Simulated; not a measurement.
# F on Ca(111): change of the work function, part 3 of 5

Wanted: Δφ(θ) for F/Ca(111), starting from the bridge site.

Plane-wave DFT, RPBE, built-in PAW (the session's first sound run).

So far, work function, upper face (eV): step 2 (the clean slab) 2.94; step 3 (37 atoms, coverage 0.111 ML, cell 3x3) 2.87.

## Step 4: Adsorbate added, k-mesh 5×5×1, coverage 0.25 ML

System of this step: Ca16F (F/Ca(111)). The cell holds 17 atoms: 16 Ca and 1 F. Cell: a = 7.891 Å, b = 7.891 Å, c = 28.909 Å, α = 90.0°, β = 90.0°, γ = 60.0°. Vacuum lies along c.

Another coverage, to see how the dipoles act on each other as their distance changes.

Contents of input.yaml:

```yaml
crystal:
  lattice:
    - [7.891311678, 0.0, 0.0]
    - [3.945655839, 6.8340763824, 0.0]
    - [0.0, 0.0, 28.9090996399]
  atoms:
    - { symbol: Ca, position: [0.0, 0.0, 0.3113206607] }
    - { symbol: Ca, position: [0.1666666667, 0.1666666667, 0.4227601224] }
    - { symbol: Ca, position: [0.3333333333, 0.3333333333, 0.5354079119] }
    - { symbol: Ca, position: [0.0, 0.0, 0.6457967328] }
    - { symbol: Ca, position: [0.0, 0.5, 0.3113206607] }
    - { symbol: Ca, position: [0.1666666667, 0.6666666667, 0.4227601224] }
    - { symbol: Ca, position: [0.3333333333, 0.8333333333, 0.5354079119] }
    - { symbol: Ca, position: [0.0, 0.5, 0.6457967328] }
    - { symbol: Ca, position: [0.5, 0.0, 0.3113206607] }
    - { symbol: Ca, position: [0.6666666667, 0.1666666667, 0.4227601224] }
    - { symbol: Ca, position: [0.8333333333, 0.3333333333, 0.5354079119] }
    - { symbol: Ca, position: [0.5, 0.0, 0.6457967328] }
    - { symbol: Ca, position: [0.5, 0.5, 0.3113206607] }
    - { symbol: Ca, position: [0.6666666667, 0.6666666667, 0.4227601224] }
    - { symbol: Ca, position: [0.8333333333, 0.8333333333, 0.5354079119] }
    - { symbol: Ca, position: [0.5, 0.5, 0.6457967328] }
    - { symbol: F, position: [0.25, 0.0, 0.6886793393] }
kpoints:
  mp_grid: { grid: [5, 5, 1] }
hamiltonian:
  xc: rpbe
scf:
  occupations: { method: fermi_dirac, width: 0.1 }
  convergence: { dr2_threshold: 1.0e-08 }
efield:
  axis: 3
  dipole_correction: true
  ramp_position: 0.97
  ramp_width: 0.06
relax:
  f_tol: 0.02
  max_steps: 60
  constraints: [{ sites: [0, 1, 4, 5, 8, 9, 12, 13] }]
output:
  bader: true
  dos: { projected: true, e_range: [-8, 4] }
  write_potential: true
  write_density: true
  volumetric_format: npy
  elf: true
```

On the command line:

```console
$ dft run input.yaml --threads 4 --pin off --max-ram 12288MiB --backend cpu --events-out ev --progress --plain --runs-dir out
```

Numbers of over 12 decimals in the logs are rounded to 6 here.

What it wrote:

```text
[...]
Crystal: 17 atoms, lattice volume = 1559.063 Å³
Basis set: ecut = 420 eV, 30487 PW (Γ), exchange–correlation on 108×108×400 points (8 copies of the dense FFT grid, shifted against one another)
Bands: 101, of which v1, the nominal top of the filled ones, is band 84 counted from 1 (83 counted from 0)
Symmetry: 2 space group operations
[...]
k-points: 9 of 25 (time reversal used)
[...]
SCF iter   1: F=—  HF=-29950.054292 eV  |F-HF|=—  |Δ(HF+E_count)|=         —  Δρ=2.09e-3  dr2=1.58e0  ethr=1.77e-3  p=-0.059 e·Å  D=-6.88e-3 V/Å  ΔV_dip=0.20 eV  dr2_dipole=5.96e-2  V_vac-E_F(+/−)=2.98/2.79 eV  ⟨swp⟩=14.7  Hψ=5239  notcnv=0
[...]
SCF iter  10: F=-29949.997717 eV  HF=-29949.997717 eV  |F-HF|=4.58e-9  |Δ(HF+E_count)|=   1.35e-8  Δρ=3.81e-7  dr2=9.34e-9  ethr=5.99e-12  p=-0.011 e·Å  D=-1.22e-3 V/Å  ΔV_dip=0.04 eV  dr2_dipole=4.44e-10  V_vac-E_F(+/−)=2.98/2.95 eV  ⟨swp⟩=9.8  Hψ=7230  notcnv=0
SCF 1 converged in 10 iterations: F = -29949.997717 eV  dr2 = 9.34e-9
[...]
relax step   1: F+E_penalty+E_count = -29949.99771666 eV  Δ(F+E_penalty+E_count) = +0.000e0 eV  max|allowed force component| = 6.712e-1 eV/Å  Δτ_max = 0.0000 Å  (10 SCF iters, accepted)
[...]
SCF iter   1: F=—  HF=-29950.125895 eV  |F-HF|=—  |Δ(HF+E_count)|=         —  Δρ=1.29e-3  dr2=6.06e-2  ethr=2.27e-4  p=-0.011 e·Å  D=-1.22e-3 V/Å  ΔV_dip=0.04 eV  dr2_dipole=1.71e-2  V_vac-E_F(+/−)=2.98/2.94 eV  ⟨swp⟩=1.0  Hψ=2814  notcnv=0
[...]
eigensolver tolerance schedule: the retry pair's looser diagonalisation over-reported the residual by 5.25 of it (diagonalisation noise at 0.71 of the residual, at the tolerance the schedule requests for it); recorded, not acted on — ethr = c·dr2/N_el stays at c = 1.0e-1
[...]
SCF iter   2: F=—  HF=-29950.118006 eV  |F-HF|=—  |Δ(HF+E_count)|=   7.89e-3  Δρ=5.21e-4  dr2=1.02e-2  ethr=3.63e-5  p=0.019 e·Å  D=2.21e-3 V/Å  ΔV_dip=-0.06 eV  dr2_dipole=2.42e-3  V_vac-E_F(+/−)=2.88/2.95 eV  ⟨swp⟩=2.2  Hψ=1610  notcnv=0
[...]
SCF iter  10: F=-29950.116909 eV  HF=-29950.116909 eV  |F-HF|=1.24e-9  |Δ(HF+E_count)|=   9.56e-9  Δρ=3.29e-7  dr2=2.65e-9  ethr=5.99e-12  p=0.011 e·Å  D=1.32e-3 V/Å  ΔV_dip=-0.04 eV  dr2_dipole=1.66e-11  V_vac-E_F(+/−)=2.91/2.95 eV  ⟨swp⟩=11.7  Hψ=6605  notcnv=0
SCF 2 converged in 10 iterations: F = -29950.116909 eV  dr2 = 2.65e-9
relax step   2: F+E_penalty+E_count = -29950.11690933 eV  Δ(F+E_penalty+E_count) = -1.192e-1 eV  max|allowed force component| = 1.315e-1 eV/Å  Δτ_max = 0.1094 Å  (10 SCF iters, accepted)
SCF iter   1: F=—  HF=-29950.130409 eV  |F-HF|=—  |Δ(HF+E_count)|=         —  Δρ=5.98e-4  dr2=3.06e-2  ethr=9.24e-5  p=0.011 e·Å  D=1.32e-3 V/Å  ΔV_dip=-0.04 eV  dr2_dipole=1.39e-2  V_vac-E_F(+/−)=2.91/2.95 eV  ⟨swp⟩=4.1  Hψ=2277  notcnv=0
[...]
SCF iter  10: F=-29950.129625 eV  HF=-29950.129625 eV  |F-HF|=2.68e-9  |Δ(HF+E_count)|=   4.78e-9  Δρ=3.16e-7  dr2=3.22e-9  ethr=5.99e-12  p=0.015 e·Å  D=1.72e-3 V/Å  ΔV_dip=-0.05 eV  dr2_dipole=5.78e-10  V_vac-E_F(+/−)=2.90/2.95 eV  ⟨swp⟩=11.9  Hψ=6906  notcnv=0
SCF 3 converged in 10 iterations: F = -29950.129625 eV  dr2 = 3.22e-9
relax step   3: F+E_penalty+E_count = -29950.12962532 eV  Δ(F+E_penalty+E_count) = -1.272e-2 eV  max|allowed force component| = 5.177e-2 eV/Å  Δτ_max = 0.0447 Å  (10 SCF iters, accepted)
[... from here on, the SCF cycles and remarks between the steps are left out ...]
relax step   4: F+E_penalty+E_count = -29950.14694797 eV  Δ(F+E_penalty+E_count) = -1.732e-2 eV  max|allowed force component| = 9.968e-2 eV/Å  Δτ_max = 0.2000 Å  (10 SCF iters, accepted)
relax step   5: F+E_penalty+E_count = -29950.17607146 eV  Δ(F+E_penalty+E_count) = -2.912e-2 eV  max|allowed force component| = 1.770e-1 eV/Å  Δτ_max = 0.1889 Å  (10 SCF iters, accepted)
relax step   6: F+E_penalty+E_count = -29950.23536084 eV  Δ(F+E_penalty+E_count) = -5.929e-2 eV  max|allowed force component| = 2.481e-1 eV/Å  Δτ_max = 0.1931 Å  (10 SCF iters, accepted)
relax step   7: F+E_penalty+E_count = -29950.32091918 eV  Δ(F+E_penalty+E_count) = -8.556e-2 eV  max|allowed force component| = 2.797e-1 eV/Å  Δτ_max = 0.1957 Å  (10 SCF iters, accepted)
relax step   8: F+E_penalty+E_count = -29950.39155128 eV  Δ(F+E_penalty+E_count) = -7.063e-2 eV  max|allowed force component| = 1.105e-1 eV/Å  Δτ_max = 0.1954 Å  (10 SCF iters, accepted)
relax step   9: F+E_penalty+E_count = -29950.39520284 eV  Δ(F+E_penalty+E_count) = -3.652e-3 eV  max|allowed force component| = 1.216e-1 eV/Å  Δτ_max = 0.1949 Å  (10 SCF iters, accepted)
relax step  10: F+E_penalty+E_count = -29950.40494130 eV  Δ(F+E_penalty+E_count) = -9.738e-3 eV  max|allowed force component| = 1.455e-2 eV/Å  Δτ_max = 0.0676 Å  (10 SCF iters, accepted)
SCF iter   1: F=—  HF=-29950.405312 eV  |F-HF|=—  |Δ(HF+E_count)|=         —  Δρ=2.70e-4  dr2=3.35e-3  ethr=3.39e-5  p=0.056 e·Å  D=6.55e-3 V/Å  ΔV_dip=-0.19 eV  dr2_dipole=1.12e-3  V_vac-E_F(+/−)=2.77/2.95 eV  ⟨swp⟩=3.2  Hψ=2224  notcnv=0
[...]
SCF iter   9: F=-29950.405312 eV  HF=-29950.405312 eV  |F-HF|=9.42e-10  |Δ(HF+E_count)|=   3.78e-9  Δρ=1.79e-7  dr2=1.58e-9  ethr=5.99e-12  p=0.057 e·Å  D=6.63e-3 V/Å  ΔV_dip=-0.19 eV  dr2_dipole=2.68e-10  V_vac-E_F(+/−)=2.76/2.95 eV  ⟨swp⟩=10.0  Hψ=5768  notcnv=0
SCF 11 converged in 9 iterations: F = -29950.405312 eV  dr2 = 1.58e-9
relax step  11: F+E_penalty+E_count = -29950.40531193 eV  Δ(F+E_penalty+E_count) = -3.706e-4 eV  max|allowed force component| = 1.466e-2 eV/Å  Δτ_max = 0.0222 Å  (9 SCF iters, accepted)
[...]
SCF converged after 9 iterations
Free energy (F): -29950.405312 eV
[...]
Internal energy: -29949.733892 eV  (E = F + TS)
E sigma→0 (E₀):  -29950.069602 eV
Entropy (-TS):   -0.671420 eV (-39.495 meV/atom)
Fermi energy:    0.739331 eV
Dipole field:    D = 0.006640 V/Å  (p = 0.057212 e·Å, saw-weighted, corrected)
Work function:   Φ+ = 2.7631 eV   Φ− = 2.9551 eV
[...]
--- Forces (eV/Å), atoms counted from 1 ---
  atom   1  Ca     0.00341341    -0.00204648     0.02846360
  atom   2  Ca     0.00000000     0.02081637    -0.04875979
  atom   3  Ca    -0.00107819    -0.00253850     0.00132640
  atom   4  Ca    -0.00106636     0.00824579    -0.00214602
  atom   5  Ca     0.00000000    -0.00015298     0.03564140
  atom   6  Ca    -0.01493053    -0.00494230    -0.04599953
  atom   7  Ca     0.00000000    -0.00048505    -0.00060547
  atom   8  Ca     0.00000000    -0.01466280     0.00033499
  atom   9  Ca    -0.00341341    -0.00204648     0.02846360
  atom  10  Ca     0.00000000     0.00327264     0.01944397
  atom  11  Ca     0.00107819    -0.00253850     0.00132640
  atom  12  Ca     0.00106636     0.00824579    -0.00214602
  atom  13  Ca     0.00000000     0.00385197     0.02848650
  atom  14  Ca     0.01493053    -0.00494230    -0.04599953
  atom  15  Ca     0.00000000    -0.00183570    -0.00348950
  atom  16  Ca     0.00000000    -0.00917506     0.00372549
  atom  17  F      0.00000000     0.00092196     0.00192838
  max |Σ_I F_I| component: 1.16e-5 eV/Å
--- Band table (eV; the first three rows and the last of 9) ---
  k-point 0: bands = [... 80 lower, 0.2212, 0.2938, 0.2950, 0.3104, 0.6553, 0.7275, 0.7320, 0.8133, ... 13 higher]
  k-point 1: bands = [... 80 lower, 0.4087, 0.5073, 0.5093, 0.6896, 0.7528, 0.8023, 0.8597, 0.9176, ... 13 higher]
  k-point 2: bands = [... 80 lower, 0.3994, 0.4751, 0.8070, 0.9575, 0.9677, 0.9804, 1.0443, 1.1193, ... 13 higher]
  k-point 8: bands = [... 80 lower, 0.4969, 0.6362, 0.7700, 0.8454, 0.8932, 0.9584, 1.0300, 1.1013, ... 13 higher]
--- Relaxed structure (11 steps of the walk, 11 accepted, 0 SCFs on fresh bases) ---
  F+E_penalty+E_count = -29950.40531193 eV   max|allowed force component| = 1.466e-2 eV/Å
  atoms:
    - { symbol: Ca, position: [0.0, 0.0, 0.311321] }
    - { symbol: Ca, position: [0.166667, 0.1666666667, 0.422760] }
    - { symbol: Ca, position: [0.332841, 0.335582, 0.536890] }
    - { symbol: Ca, position: [0.010246, -0.00263431, 0.647677] }
    - { symbol: Ca, position: [0.0, 0.5, 0.311321] }
    - { symbol: Ca, position: [0.166667, 0.6666666667, 0.422760] }
    - { symbol: Ca, position: [0.332082, 0.835837, 0.532706] }
    - { symbol: Ca, position: [-0.00216991, 0.504340, 0.643639] }
    - { symbol: Ca, position: [0.5, 0.0, 0.311321] }
    - { symbol: Ca, position: [0.66666666665, 0.1666666667, 0.422760] }
    - { symbol: Ca, position: [0.831577, 0.335582, 0.536890] }
    - { symbol: Ca, position: [0.492389, -0.00263431, 0.647677] }
    - { symbol: Ca, position: [0.5, 0.5, 0.311321] }
    - { symbol: Ca, position: [0.666667, 0.6666666667, 0.422760] }
    - { symbol: Ca, position: [0.831444, 0.837111, 0.536971] }
    - { symbol: Ca, position: [0.492156, 0.515688, 0.647452] }
    - { symbol: F, position: [0.331618, -0.163236, 0.672935] }
--- Bader charges: 17 sites ---
  site symbol  charge [e]  shift [e] shared [e]
     0     Ca     -0.0474     0.0000    -0.1079
     1     Ca      0.1824     0.0000     0.0979
     2     Ca      0.3764     0.0000     0.3016
     3     Ca      0.0933     0.0001     0.0933
     4     Ca     -0.0336     0.0000    -0.1000
     5     Ca      0.1778     0.0000     0.0935
     6     Ca      0.0019     0.0000     0.0013
     7     Ca     -0.2188     0.0000    -0.2566
     8     Ca     -0.0474     0.0000    -0.1078
     9     Ca      0.2527     0.0000     0.1738
    10     Ca      0.3764     0.0000     0.3015
    11     Ca      0.0933     0.0001     0.0933
    12     Ca     -0.0469     0.0000    -0.1078
    13     Ca      0.1778     0.0000     0.0935
    14     Ca      0.3611     0.0000     0.2861
    15     Ca      0.0806     0.0001     0.0806
    16      F     -0.9363     0.0003    -0.9363
  maxima off the nuclei: 10, with 0.8434 electrons
[...]
charge, to which what the maxima have on the atom's side is counted
  estimated error of the sums over rays = 6.2e-4 e
```

Wall time 9.7 min (4 threads of Intel Xeon Platinum 8259CL at 2.50GHz (Skylake/Cascade Lake), shared host); peak memory 4 GiB.

Relaxation path:

```csv
step,energy less that of the first step (eV),largest force component (eV/Å)
1,0.0000,0.6712
2,-0.1192,0.1315
3,-0.1319,0.0518
4,-0.1492,0.0997
5,-0.1784,0.1770
6,-0.2376,0.2481
7,-0.3232,0.2797
8,-0.3938,0.1105
9,-0.3975,0.1216
10,-0.4072,0.0146
11,-0.4076,0.0147
```

The run keeps the 2 symmetry operations that it works with, so distortions that break them were not tested.

The atoms that moved most (Å):

```csv
atom,dx,dy,dz,length
F17,0.000,-1.116,-0.455,1.205
Ca16,0.000,0.107,0.048,0.117
Ca4,0.070,-0.018,0.054,0.091
Ca12,-0.070,-0.018,0.054,0.091
Ca7,0.000,0.017,-0.078,0.080
Ca8,0.000,0.030,-0.062,0.069
Ca15,0.000,0.026,0.045,0.052
Ca11,-0.005,0.015,0.043,0.046
```

The relaxed structure:

```
Ca F
1.0
     7.89131    0.00000    0.00000
     3.94566    6.83408    0.00000
     0.00000    0.00000   28.90910
Ca F
16 1
Direct
  0.00000 0.00000 0.31132
  0.16667 0.16667 0.42276
  0.33284 0.33558 0.53689
  0.01025 0.99737 0.64768
  0.00000 0.50000 0.31132
  0.16667 0.66667 0.42276
  0.33208 0.83584 0.53271
  0.99783 0.50434 0.64364
  0.50000 0.00000 0.31132
  0.66667 0.16667 0.42276
  0.83158 0.33558 0.53689
  0.49239 0.99737 0.64768
  0.50000 0.50000 0.31132
  0.66667 0.66667 0.42276
  0.83144 0.83711 0.53697
  0.49216 0.51569 0.64745
  0.33162 0.83676 0.67293
```

Numbers from this step:

```
energy at zero smearing        : -29950.0696 eV
work function, upper face      : 2.763 eV
work function, lower face      : 2.955 eV
dipole along the normal        : 0.05721 e·Å
step between the vacuum levels : -0.1920 eV
```

The density of states has structure finer than the step of the table below, so its rows give means over 0.25 eV, whole bins alone (the curve runs from -8 to 0.66 eV). Peaks (eV: height): -0.240: 62.6, 0.030: 36.4, 0.150: 34.7, 0.300: 70.6, 0.360: 35.9, 0.450: 45.8, 0.600: 43.8.

Table of density of states by energy, zero at the Fermi level; means over each step:

energy (eV), density of states (states/eV a cell) and a bar:
```
    -4.00        0.0 
    -3.75        1.0 #
    -3.50        2.0 ##
    -3.25        3.2 ###
    -3.00        4.0 ####
    -2.75        5.6 ######
    -2.50        2.3 ###
    -2.25        8.8 ##########
    -2.00        7.4 ########
    -1.75        5.7 ######
    -1.50       12.9 ##############
    -1.25       10.5 ############
    -1.00       10.4 ###########
    -0.75       12.4 ##############
    -0.50       12.9 ##############
    -0.25       20.2 ######################
     0.00       19.2 #####################
     0.25       27.2 ##############################
     0.50       24.5 ###########################
```

Projected DOS per atom over height of the atomic layer and energy from the Fermi level. Layers: Ca4 Ca4 Ca4 Ca4 F from below.

Ten even steps from '_' (0.0 states/eV) to '@' (9.6 states/eV), each cell a mean:
```
__________
__________
__________
__________
__________
__________
__________
__________
__________
__________
__________
__________
__________
__________
__________
__________
__________
__________
________++
________@@
__________
__________
```
Columns: height of the atomic layer (Å) from 9 to 19.5 (not evenly spaced); rows upwards: energy from the Fermi level (eV) from -7.96 to 0.645.

Electrostatic potential energy in the ca plane at fractional y = 0.836, with atoms of Ca and F within 0.2 Å of it. With pseudopotentials it is smooth inside the atoms' cores, unlike the true potential.

Ten even steps from '0' (-33 eV) to '9' (4 eV), each cell a mean:
```
99988999998766789999988999999999999999999999
99999999986311478999999999999999999999999999
99999999974000058999999999999999999999999999
99999999973000058999999999999999999999999999
99999999985100268999999999999999999999999999
99999999987533689999999999999999999999999999
99888899998877899999888899999999999999999999
98878899999999999998877889999999999999999999
98777899999999999998777889999999999999999999
98878899999999999998777889999999999999999999
99888999998878899998888899999999999999999999
99999999987434789999988899999999999999999999
99999999874000378999994128999999999999999999
99999999861000168999980005999999999999999999
99999999872000278999981006999999999999999999
99999999985102589999997469999999999999999999
99988999988666789999888899999999999999999999
99888899999888999998877899999999999999999999
98877899999999999998777889999999999999999999
98877899999999999998777889999999999999999999
98888899999888999998888899999999999999999999
```
Columns run along c (16.0 Å, from fractional 0.38 to 0.94 of the cell; values clipped at the 3rd and 97th percentile), rows up along a (7.9 Å). Atoms in or near the plane, at fractional coordinates: Ca at (0.53, 0.33), Ca at (0.54, 0.83), F at (0.67, 0.33).

ELF in the ca plane at fractional y = 0.836, with atoms of Ca and F within 0.2 Å of it. It is the smooth field of the valence electrons, not physical close to the nuclei.

Ten even steps from '0' (0.00) to '9' (0.85), each cell a mean:
```
53111135410233102553212345653110000000000000
65433455203899611355556778764210000000000000
77666665116999940256788999864210000000000000
77766664117999950256789999864210000000000000
76554565205999830356678898764210000000000000
64222345311576411454334567753210000000000000
42100135531111114542111124442100000000000000
21011014654211356631111001221100000000000000
20011014665434567621121000000000000000000000
20010014653212367520111000000000000000000000
41000135520010125520000111000000000000000000
64222355202676202420025775200000000000000000
76555564117999710210269998520000000000000000
77766664128999930111379689620000000000000000
77665664128999820210279888620000000000000000
65433454214898511320147887410000000000000000
53111245311343113420002443100000000000000000
31000124541101246520000000000000000000000000
20011014665333567621121000000000000000000000
20011014665333467621121000111000000000000000
31000024642100135631111012332100000000000000
```
Columns run along c (16.0 Å, from fractional 0.38 to 0.94 of the cell), rows up along a (7.9 Å). Atoms in or near the plane, at fractional coordinates: Ca at (0.53, 0.33), Ca at (0.54, 0.83), F at (0.67, 0.33).

Valence density in the ca plane at fractional y = 0.836, with atoms of Ca and F within 0.2 Å of it. It is the smooth field of the valence electrons, not physical close to the nuclei.

Ten steps, logarithmic in the rise over the least value, from '0' (0 e/Å³) to '9' (11 e/Å³), each cell a mean:
```
00000000001222110000111000000000000000000000
00000000012566420000000000000000000000000000
00000000014788631000000000000000000000000000
00000000014788631000000000000000000000000000
00000000013677521000000000000000000000000000
00000000001344310000000000000000000000000000
00111000000111100000111000000000000000000000
00111100000000000001111100000000000000000000
01111100000000000001121100000000000000000000
00111100000000000001121100000000000000000000
00011000001111100000111110000000000000000000
00000000012444210000113432000000000000000000
00000000014777410000136774100000000000000000
00000000125888620000148996200000000000000000
00000000125787520000137985200000000000000000
00000000013565310000124653100000000000000000
00000000001232100000012221000000000000000000
00111100000111000000111100000000000000000000
01111100000000000001121100000000000000000000
01111100000000000001121100000000000000000000
00111100000011000001111000000000000000000000
```
Columns run along c (16.0 Å, from fractional 0.38 to 0.94 of the cell), rows up along a (7.9 Å). Atoms in or near the plane, at fractional coordinates: Ca at (0.53, 0.33), Ca at (0.54, 0.83), F at (0.67, 0.33).

The relaxation took 11 steps and lowered the energy by 0.41 eV; the largest force on the free atoms ends at 0.015 eV/Å.

By hand: a sheet of dipoles makes a step −p/(ε₀A) in the electron's potential. With e/ε₀ = 180.95 V·Å, p = 0.05721 e·Å and A = 53.93 Å², that is −180.95 × (0.05721) / 53.93 = -0.192 eV, and the two vacuum levels of the run differ by -0.192 eV.

The covered face has 2.76 eV, -0.18 eV against the clean one; the bare back face has moved by +0.00 eV, a measure of how thin the slab is.

(Continued in part 4 of 5.)

[Logs are printed without paths, hosts, clocks, repeated set-up lines and the standing remarks that a program may print on its own settings, such as how far it seeks lower states.]

[Hosts, paths, dates, database ids (printed as entryN), source tags and the programs' standing remarks are cut or masked in the printed files.]

[Maps of the electrostatic potential energy from the program leave out the sawtooth potential of an applied field or a dipole correction, so their vacuum need not be flat; planar profiles and work functions include it.]

[The density of states shown here was stored with 400 of the rows of the run's finer table, so its peaks can read low, often by over a quarter, or be missed, and its means over a window can be off by a tenth or more.]
